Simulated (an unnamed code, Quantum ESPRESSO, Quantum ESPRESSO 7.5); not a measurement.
## Ballistic transmission: 3 layers of LiF(001) between Al(100) leads

Wanted: the transmission near the Fermi level and the conductance of this junction: 3 layers of LiF(001) between Al(100) leads.

Program: Quantum ESPRESSO 7.5. Level of theory: plane-wave DFT, LDA, GBRV ultrasoft pseudopotentials (cross-check by the unnamed code with PAW datasets). Results are calculated unless marked as measured.

**1. The starting structure**

The cell holds 19 atoms: 13 Al, 3 F and 3 Li. Its edges and angles: a = 2.857 Å, b = 2.857 Å, c = 32.840 Å, α = 90.0°, β = 90.0°, γ = 90.0°. It derives from LiF. Regions: left lead, 6 atoms (6 Al); channel, 7 atoms (3 F, 3 Li and 1 Al); right lead, 6 atoms (6 Al). The structure is stacked along c, and the current runs across the ab planes.

This run has no spin polarisation although its electron count is odd. A spin-polarised state was not tried and may lie lower.

**2. Self-consistent run**

One periodic cell holds a stretch of lead, the junction and more lead; the atoms stay as built.

scf.in

```
&control
  prefix = 'scf'
  outdir = './out'
  pseudo_dir = './pseudo'
  calculation = 'scf'
  tprnfor = .true.
/
&system
  ibrav = 0
  nat = 19
  ntyp = 3
  ecutwfc = 40
  ecutrho = 200
  occupations = 'smearing'
  smearing = 'mv'
  degauss = 0.01
/
&electrons
  conv_thr = 1e-07
  mixing_beta = 0.25
  electron_maxstep = 120
  mixing_mode = 'local-TF'
/
ATOMIC_SPECIES
  Al  26.9815  al_lda_v1.uspp.F.UPF
  F   18.9984  f_lda_v1.4.uspp.F.UPF
  Li  6.9400  li_lda_v1.4.uspp.F.UPF
CELL_PARAMETERS angstrom
  2.85671139599365 0.00000000000000 0.00000000000000
  0.00000000000000 2.85671139599365 0.00000000000000
  0.00000000000000 0.00000000000000 32.84000000000000
ATOMIC_POSITIONS crystal
  Al  0.000000000000 0.000000000000 0.000000000000
  Al  0.500000000000 0.500000000000 0.061510353228
  Al  0.000000000000 0.000000000000 0.123020706456
  Al  0.500000000000 0.500000000000 0.184531059683
  Al  0.000000000000 0.000000000000 0.246041412911
  Al  0.500000000000 0.500000000000 0.307551766139
  F   0.500000000000 0.500000000000 0.377588306943
  Li  0.000000000000 0.000000000000 0.377588306943
  F   0.000000000000 0.000000000000 0.438489646772
  Li  0.500000000000 0.500000000000 0.438489646772
  F   0.500000000000 0.500000000000 0.499390986602
  Li  0.000000000000 0.000000000000 0.499390986602
  Al  0.500000000000 0.500000000000 0.569427527406
  Al  0.000000000000 0.000000000000 0.630937880633
  Al  0.500000000000 0.500000000000 0.692448233861
  Al  0.000000000000 0.000000000000 0.753958587089
  Al  0.500000000000 0.500000000000 0.815468940317
  Al  0.000000000000 0.000000000000 0.876979293544
  Al  0.500000000000 0.500000000000 0.938489646772
K_POINTS automatic
  8 8 1 0 0 0
```

Run with:

```
$ OMP_NUM_THREADS=1 mpirun -n 2 pw.x -nk 2 -in scf.in > scf.out
```

Output:

```text
Program PWSCF v.7.5 starts
[citation notice left out]

     Parallel version (MPI & OpenMP), running on       2 processor cores
     Number of MPI processes:                 2
     Threads/MPI process:                     1

     MPI processes distributed on     1 nodes
[...]
Current dimensions of program PWSCF are:
     Max number of different atomic species (ntypx) = 10
     Max number of k-points (npk) =  40000
     Max angular momentum in pseudopotentials (lmaxx) =  4
     Message from routine setup:
     using ibrav=0 with symmetry is DISCOURAGED, use correct ibrav instead

     K-points division:     npool     =       2
     Subspace diagonalization in iterative solution of the eigenvalue problem:
     a serial algorithm will be used

     G-vector sticks info
     --------------------
     sticks:   dense  smooth     PW     G-vecs:    dense   smooth      PW
     Sum         465     373    121                86207    61821   11157

     Using Slab Decomposition

     bravais-lattice index     =            0
     lattice parameter (alat)  =       5.3984  a.u.
     unit-cell volume          =    1808.5582 (a.u.)^3
     number of atoms/cell      =           19
     number of atomic types    =            3
     number of electrons       =        69.00
     number of Kohn-Sham states=           42
     kinetic-energy cutoff     =      40.0000  Ry
     charge density cutoff     =     200.0000  Ry
     scf convergence threshold =      1.0E-07
     mixing beta               =       0.2500
     number of iterations used =            8  local-TF  mixing
     Exchange-correlation=  SLA  PZ   NOGX NOGC
                           (   1   1   0   0   0   0   0)

     celldm(1)=   5.398402  celldm(2)=   0.000000  celldm(3)=   0.000000
     celldm(4)=   0.000000  celldm(5)=   0.000000  celldm(6)=   0.000000

     crystal axes: (cart. coord. in units of alat)
               a(1) = (   1.000000   0.000000   0.000000 )
               a(2) = (   0.000000   1.000000   0.000000 )
               a(3) = (   0.000000   0.000000  11.495736 )

     reciprocal axes: (cart. coord. in units 2 pi/alat)
               b(1) = (  1.000000  0.000000  0.000000 )
               b(2) = (  0.000000  1.000000  0.000000 )
               b(3) = (  0.000000  0.000000  0.086989 )

     PseudoPot. # 1 for Al read from file:
     ./pseudo/al_lda_v1.uspp.F.UPF
     Pseudo is Ultrasoft + core correction, Zval =  3.0
     Generated by new atomic code, or converted to UPF format
     Using radial grid of  893 points,  3 beta functions with:
                l(1) =   0
                l(2) =   1
                l(3) =   2
     Q(r) pseudized with  8 coefficients,  rinner =    0.900   0.900   0.900
                                                       0.900   0.900

     PseudoPot. # 2 for F  read from file:
     ./pseudo/f_lda_v1.4.uspp.F.UPF
     Pseudo is Ultrasoft, Zval =  7.0
     Generated by new atomic code, or converted to UPF format
     Using radial grid of  799 points,  4 beta functions with:
                l(1) =   0
                l(2) =   0
                l(3) =   1
                l(4) =   1
     Q(r) pseudized with  8 coefficients,  rinner =    0.950   0.950   0.950

     PseudoPot. # 3 for Li read from file:
     ./pseudo/li_lda_v1.4.uspp.F.UPF
     Pseudo is Ultrasoft, Zval =  3.0
     Generated by new atomic code, or converted to UPF format
     Using radial grid of  751 points,  5 beta functions with:
                l(1) =   0
                l(2) =   0
                l(3) =   0
                l(4) =   1
                l(5) =   1
     Q(r) pseudized with 10 coefficients,  rinner =    1.150   1.150   1.150

     atomic species   valence    mass     pseudopotential
     Al                3.00    26.98150     Al( 1.00)
     F                 7.00    18.99840     F ( 1.00)
     Li                3.00     6.94000     Li( 1.00)

      8 Sym. Ops. (no inversion) found

   Cartesian axes

     site n.     atom                  positions (alat units)
         1        Al     tau(   1) = (   0.0000000   0.0000000   0.0000000  )
         2        Al     tau(   2) = (   0.5000000   0.5000000   0.7071068  )
         3        Al     tau(   3) = (   0.0000000   0.0000000   1.4142136  )
         4        Al     tau(   4) = (   0.5000000   0.5000000   2.1213203  )
         5        Al     tau(   5) = (   0.0000000   0.0000000   2.8284271  )
         6        Al     tau(   6) = (   0.5000000   0.5000000   3.5355339  )
         7        F      tau(   7) = (   0.5000000   0.5000000   4.3406555  )
         8        Li     tau(   8) = (   0.0000000   0.0000000   4.3406555  )
         9        F      tau(   9) = (   0.0000000   0.0000000   5.0407612  )
        10        Li     tau(  10) = (   0.5000000   0.5000000   5.0407612  )
        11        F      tau(  11) = (   0.5000000   0.5000000   5.7408669  )
        12        Li     tau(  12) = (   0.0000000   0.0000000   5.7408669  )
        13        Al     tau(  13) = (   0.5000000   0.5000000   6.5459885  )
        14        Al     tau(  14) = (   0.0000000   0.0000000   7.2530953  )
        15        Al     tau(  15) = (   0.5000000   0.5000000   7.9602021  )
        16        Al     tau(  16) = (   0.0000000   0.0000000   8.6673089  )
        17        Al     tau(  17) = (   0.5000000   0.5000000   9.3744156  )
        18        Al     tau(  18) = (   0.0000000   0.0000000  10.0815224  )
        19        Al     tau(  19) = (   0.5000000   0.5000000  10.7886292  )

     number of k points=    15  Marzari-Vanderbilt smearing, width (Ry)=  0.0100
                       cart. coord. in units 2pi/alat
        k(    1) = (   0.0000000   0.0000000   0.0000000), wk =   0.0312500
        k(    2) = (   0.0000000   0.1250000   0.0000000), wk =   0.1250000
        k(    3) = (   0.0000000   0.2500000   0.0000000), wk =   0.1250000
        k(    4) = (   0.0000000   0.3750000   0.0000000), wk =   0.1250000
        k(    5) = (   0.0000000  -0.5000000   0.0000000), wk =   0.0625000
        k(    6) = (   0.1250000   0.1250000   0.0000000), wk =   0.1250000
        k(    7) = (   0.1250000   0.2500000   0.0000000), wk =   0.2500000
        k(    8) = (   0.1250000   0.3750000   0.0000000), wk =   0.2500000
        k(    9) = (   0.1250000  -0.5000000   0.0000000), wk =   0.1250000
        k(   10) = (   0.2500000   0.2500000   0.0000000), wk =   0.1250000
[...]
k(   15) = (  -0.5000000  -0.5000000   0.0000000), wk =   0.0312500

     Dense  grid:    86207 G-vectors     FFT dimensions: (  25,  25, 288)

[...]
negative rho (up, down):  6.495E-02 0.000E+00

[...]
total energy              =    -278.28159152 Ry
     estimated scf accuracy    <      56.85454410 Ry

     iteration # 12     ecut=    40.00 Ry     beta= 0.25
[...]
negative rho (up, down):  3.152E-02 0.000E+00

[...]
total energy              =    -267.55655049 Ry
     estimated scf accuracy    <     141.00650899 Ry

     iteration # 13     ecut=    40.00 Ry     beta= 0.25
[...]
negative rho (up, down):  3.660E-02 0.000E+00

[...]
total energy              =    -271.89706623 Ry
     estimated scf accuracy    <       9.09316803 Ry

     iteration # 14     ecut=    40.00 Ry     beta= 0.25
[...]
negative rho (up, down):  4.002E-02 0.000E+00

[...]
total energy              =    -282.80794263 Ry
     estimated scf accuracy    <     529.63012859 Ry

[...]
iteration # 30     ecut=    40.00 Ry     beta= 0.25
[...]
total energy              =    -275.66276000 Ry
     estimated scf accuracy    <       0.00013271 Ry

     iteration # 31     ecut=    40.00 Ry     beta= 0.25
[...]
total energy              =    -275.66274400 Ry
     estimated scf accuracy    <       0.00007664 Ry

     iteration # 32     ecut=    40.00 Ry     beta= 0.25
[...]
total energy              =    -275.66273912 Ry
     estimated scf accuracy    <       0.00004387 Ry

     iteration # 33     ecut=    40.00 Ry     beta= 0.25
[...]
total energy              =    -275.66273342 Ry
     estimated scf accuracy    <       0.00001617 Ry

     iteration # 34     ecut=    40.00 Ry     beta= 0.25
[...]
total energy              =    -275.66273422 Ry
     estimated scf accuracy    <       0.00000435 Ry

     iteration # 35     ecut=    40.00 Ry     beta= 0.25
[...]
total energy              =    -275.66273434 Ry
     estimated scf accuracy    <       0.00000129 Ry

     iteration # 36     ecut=    40.00 Ry     beta= 0.25
[...]
total energy              =    -275.66273437 Ry
     estimated scf accuracy    <       0.00000046 Ry

     iteration # 37     ecut=    40.00 Ry     beta= 0.25
[...]
End of self-consistent calculation

          k = 0.0000 0.0000 0.0000 (  7813 PWs)   bands (ev):

   -38.5176 -38.4891 -38.4542 -18.3622 -18.1517 -17.8404  -3.7704  -3.6092
    -3.3630  -3.0434  -2.6490  -2.2661  -1.6676  -1.6446  -0.8021  -0.6104
     0.2450   0.2450   0.3573   0.4423   0.5951   0.5951   0.9946   0.9946
     1.3563   2.2142   3.2676   4.5661   5.1014   6.7809   8.1037   9.3794
    10.8088  11.0215  12.5745  12.7259  12.8756  12.8768  12.8844  13.0198
    13.1237  13.1615

          k = 0.0000 0.1250 0.0000 (  7797 PWs)   bands (ev):

   -38.5117 -38.4856 -38.4532 -18.3274 -18.1335 -17.8418  -3.4878  -3.3274
    -3.0827  -2.7683  -2.3792  -2.0344  -1.4558  -1.4545  -0.6551  -0.4359
     0.1008   0.1990   0.3104   0.5691   0.6363   0.6821   0.8472   1.0075
     1.5674   2.4799   3.5173   4.8270   5.3410   7.0425   8.3464   9.4405
     9.5758   9.6006   9.8947  10.1215  10.5001  11.0005  11.0691  11.1834
    11.6083  12.2402

          k = 0.0000 0.2500 0.0000 (  7777 PWs)   bands (ev):

   -38.4967 -38.4773 -38.4516 -18.2331 -18.0891 -17.8545  -2.6432  -2.4862
    -2.2499  -1.9645  -1.6217  -1.4492  -1.0256  -0.9148  -0.4152  -0.2505
    -0.1572   0.3372   0.4837   0.5316   0.7375   0.7828   1.0266   1.4572
     2.2835   3.2528   4.2739   5.5583   6.0499   6.1045   6.2606   6.4884
     6.8191   7.2061   7.7119   7.8565   8.3100   8.9909   9.1298   9.7260
    10.4399  10.5525

          k = 0.0000 0.3750 0.0000 (  7727 PWs)   bands (ev):

   -38.4784 -38.4690 -38.4531 -18.1085 -18.0439 -17.8965  -1.3132  -1.2242
    -1.1793  -1.1216  -0.8802  -0.8106  -0.6332  -0.3536  -0.1641   0.2613
     0.5212   0.5787   0.7035   0.8416   1.0041   1.2252   1.9054   2.7157
     3.1463   3.3045   3.5492   3.5510   3.9286   4.3041   4.5595   4.8240
     5.4392   5.5682   6.1357   6.8283   6.9066   7.2848   7.7442   8.6586
     9.1294   9.6496

          k = 0.0000-0.5000 0.0000 (  7730 PWs)   bands (ev):

   -38.4663 -38.4655 -38.4583 -18.0250 -18.0093 -17.9612  -1.2967  -1.2699
    -0.8651  -0.6001   0.1464   0.3853   0.6963   0.6988   0.8657   0.8661
     0.8758   0.8856   0.9150   1.1178   1.1332   1.4754   1.4759   1.8845
     1.8953   2.3854   2.4376   2.9552   3.1434   3.7373   3.7884   4.5296
     4.5781   5.3969   5.4115   6.3377   6.3695   7.3584   7.3649   8.5054
     8.5633   8.9798

          k = 0.1250 0.1250 0.0000 (  7785 PWs)   bands (ev):

   -38.5062 -38.4823 -38.4520 -18.2912 -18.1129 -17.8391  -3.2057  -3.0463
    -2.8034  -2.4957  -2.1130  -1.8190  -1.2611  -1.2578  -0.4828  -0.3011
    -0.0775   0.3060   0.3362   0.3571   0.5927   0.8093   0.8411   1.0176
     1.7979   2.7410   3.7712   5.0852   5.5859   7.3042   8.5982   9.1543
     9.3074   9.5404   9.8588   9.8777  10.2349  10.5643  10.7246  10.7253
    10.9798  11.0551

[...]
the Fermi energy is     7.2843 ev

!    total energy              =    -275.66273437 Ry
     estimated scf accuracy    <       0.00000008 Ry
     smearing contrib. (-TS)   =       0.00092825 Ry
     internal energy E=F+TS    =    -275.66366262 Ry

     The total energy is F=E-TS. E is the sum of the following terms:
     one-electron contribution =   -1323.56212421 Ry
     hartree contribution      =     692.90900337 Ry
     xc contribution           =     -92.37781609 Ry
     ewald contribution        =     447.36727431 Ry

     convergence has been achieved in  37 iterations

     Forces acting on atoms (cartesian axes, Ry/au):

     atom    1 type  1   force =     0.00000000    0.00000000    0.00392581
     atom    2 type  1   force =     0.00000000    0.00000000   -0.00254974
     atom    3 type  1   force =     0.00000000    0.00000000   -0.00350650
     atom    4 type  1   force =     0.00000000    0.00000000    0.00637895
     atom    5 type  1   force =     0.00000000    0.00000000   -0.00928615
     atom    6 type  1   force =     0.00000000    0.00000000   -0.01892191
     atom    7 type  2   force =     0.00000000    0.00000000    0.02625517
     atom    8 type  3   force =     0.00000000    0.00000000    0.00176589
     atom    9 type  2   force =     0.00000000    0.00000000   -0.00002496
     atom   10 type  3   force =     0.00000000    0.00000000    0.00002213
     atom   11 type  2   force =     0.00000000    0.00000000   -0.02631326
     atom   12 type  3   force =     0.00000000    0.00000000   -0.00174638
     atom   13 type  1   force =     0.00000000    0.00000000    0.01892833
     atom   14 type  1   force =     0.00000000    0.00000000    0.00929649
     atom   15 type  1   force =     0.00000000    0.00000000   -0.00637419
     atom   16 type  1   force =     0.00000000    0.00000000    0.00350975
     atom   17 type  1   force =     0.00000000    0.00000000    0.00255222
     atom   18 type  1   force =     0.00000000    0.00000000   -0.00391888
     atom   19 type  1   force =     0.00000000    0.00000000    0.00000723

     Total force =     0.049260     Total SCF correction =     0.000488

[...]
=------------------------------------------------------------------------------=
   JOB DONE.
=------------------------------------------------------------------------------=
```

The job ended after 8.8 min (2 MPI ranks of Arm Neoverse N1, shared host; peak memory 0.39 GiB; 17 min of CPU time).

Numbers from this step:

| Property | Result |
| --- | --- |
| free energy | -3750.5826 eV |
| Fermi energy | 7.284 eV |

The run needed 37 iterations to bring the estimated error under 1e-07 Ry; the largest force on any atom, held or free, is 0.68 eV/Å.

[end of part 1 of 4]

[Logs are printed without paths, hosts, clocks, repeated set-up lines and the standing remarks that a program may print on its own settings, such as how far it seeks lower states.]

[Hosts, paths, dates, database ids (printed as entryN), source tags and the programs' standing remarks are cut or masked in the printed files.]

[Maps of the electrostatic potential energy from the unnamed code leave out the sawtooth potential of an applied field or a dipole correction, so their vacuum need not be flat; planar profiles and work functions include it.]
